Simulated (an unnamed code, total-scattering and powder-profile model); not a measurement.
# Reading a pair distribution function

The sample is crystalline MgGaGeH. Simulated PDF in the usual small-box form: Gaussian pair peaks weighted by bi bj/⟨b⟩² (atomic numbers for X-rays), the baseline −4πρ₀r, resolution damping and a Fourier cut at Qmax. Settings: X-ray weights (bi = Z) (H as D), Uiso Ge 0.0122, Ga 0.0092, Mg 0.0165, H 0.023 Å², Qmax 25 Å⁻¹, Qdamp 0.06 Å⁻¹, Qbroad 0.017 Å⁻¹, δ₂ 2 Å², r up to 12.0 Å.

```text
 0.90  -0.69   1.00  -0.77   1.10  -0.84   1.20  -0.92
 1.30  -0.99   1.40  -1.07   1.50  -1.13   1.60  -1.13
 1.70  -1.21   1.80  -1.33   1.90  -1.44   2.00  -1.52
 2.10  -1.49   2.20  -0.99   2.30   0.95   2.40   3.41
 2.50   3.27   2.60   0.90   2.70  -0.47   2.80  -0.54
 2.90  -0.72   3.00  -1.01   3.10  -0.93   3.20  -0.51
 3.30  -0.28   3.40  -0.57   3.50  -1.19   3.60  -1.61
 3.70  -0.97   3.80   1.29   3.90   3.82   4.00   3.83
 4.10   1.14   4.20  -1.40   4.30  -2.17   4.40  -1.32
 4.50   0.55   4.60   2.02   4.70   2.06   4.80   1.01
 4.90  -0.29   5.00  -1.24   5.10  -1.74   5.20  -2.08
 5.30  -2.51   5.40  -2.91   5.50  -3.15   5.60  -3.35
 5.70  -3.48   5.80  -2.95   5.90  -0.77   6.00   3.46
 6.10   7.94   6.20   9.51   6.30   6.99   6.40   2.88
 6.50   0.05   6.60  -0.93   6.70  -0.54   6.80   0.28
 6.90   0.14   7.00  -0.80   7.10  -1.01   7.20  -0.47
 7.30  -0.68   7.40  -2.00   7.50  -3.30   7.60  -3.81
 7.70  -3.46   7.80  -2.52   7.90  -1.78   8.00  -1.60
 8.10  -0.65   8.20   2.31   8.30   5.49   8.40   5.70
 8.50   2.89   8.60  -0.22   8.70  -2.04   8.80  -2.71
 8.90  -2.35   9.00  -0.74   9.10   1.70   9.20   3.35
 9.30   2.72   9.40   0.37   9.50  -1.86   9.60  -3.08
 9.70  -3.27   9.80  -2.20   9.90  -0.30  10.00   0.78
10.10   0.30  10.20  -0.10  10.30   1.29  10.40   3.46
10.50   4.05  10.60   2.84  10.70   1.03  10.80  -1.04
10.90  -3.15  11.00  -4.62  11.10  -5.16  11.20  -4.54
11.30  -2.13  11.40   1.76  11.50   4.53  11.60   4.12
11.70   2.30  11.80   1.48
```
(pairs of r in Å and G in Å⁻²)

Q: Which pairs make the first peaks, at what distances and how many?

| maximum (Å) | G (Å⁻²) | heaviest pairs near it |
| --- | --- | --- |
| 2.45 | 3.8 | Ge–Ga 2.446 Å, 3 per Ge on average |
| 3.29 | -0.3 | Ga–Mg 3.226 to 3.420 Å, 6 per Ga on average |
| 3.95 | 4.3 | Ge–Ge 3.959 Å, 6 per Ge on average; Ga–Ga 3.959 Å, 6 per Ga on average; Ge–Mg 3.889 Å, 3 per Ge on average |

Weights bi bj/⟨b⟩² an atom pair: Ge–Ge 2.84, Ge–Ga 2.75, Ge–Mg 1.06, Ge–H 0.09, Ga–Ga 2.66, Ga–Mg 1.03, Ga–H 0.09, Mg–Mg 0.40, Mg–H 0.03, H–H 0.00.

Further pairs under 3.3 Å, not among the heaviest above: Ga–H 1.665 Å, 1 per Ga; Mg–H 2.366 Å, 3 per Mg; Ge–Mg 2.833 Å, 3 per Ge; Ga–H 3.154 Å, 1 per Ga; Ge–H 3.231 Å, 3 per Ge.

Some elements scatter nearly alike (Ge and Ga), so their split among the neighbours comes from the model, not from G(r).

Below the shortest distance G follows −4πρ₀r with ρ₀ = 0.0611 Å⁻³, a slope of -0.768 Å⁻³. The cut at Qmax adds ripples of period 2π/Qmax = 0.25 Å.

The structure:

Space group P3m1 (no. 156), a = 3.9591 Å, c = 4.8193 Å.

| site | atom | x | y | z |
| --- | --- | --- | --- | --- |
| 1a | Ge | 0 | 0 | 0.3923 |
| 1b | Ga | 1/3 | 2/3 | 0.5729 |
| 1c | Mg | 2/3 | 1/3 | 0.0451 |
| 1b | H | 1/3 | 2/3 | 0.9184 |

A made-up structure: cell and coordinates come from a r2SCAN relaxation of a made-up starting structure.

Run time: 31 s on 4 threads of Arm Neoverse V2, shared host (unnamed code, cell relaxation, r2SCAN, MgGaGeH, 4 atoms, k-mesh 8×8×6, cutoff 500 eV).

[Logs are printed without paths, hosts, clocks, repeated set-up lines and the standing remarks that a program may print on its own settings, such as how far it seeks lower states.]

[A formula made up here can match a known compound.]
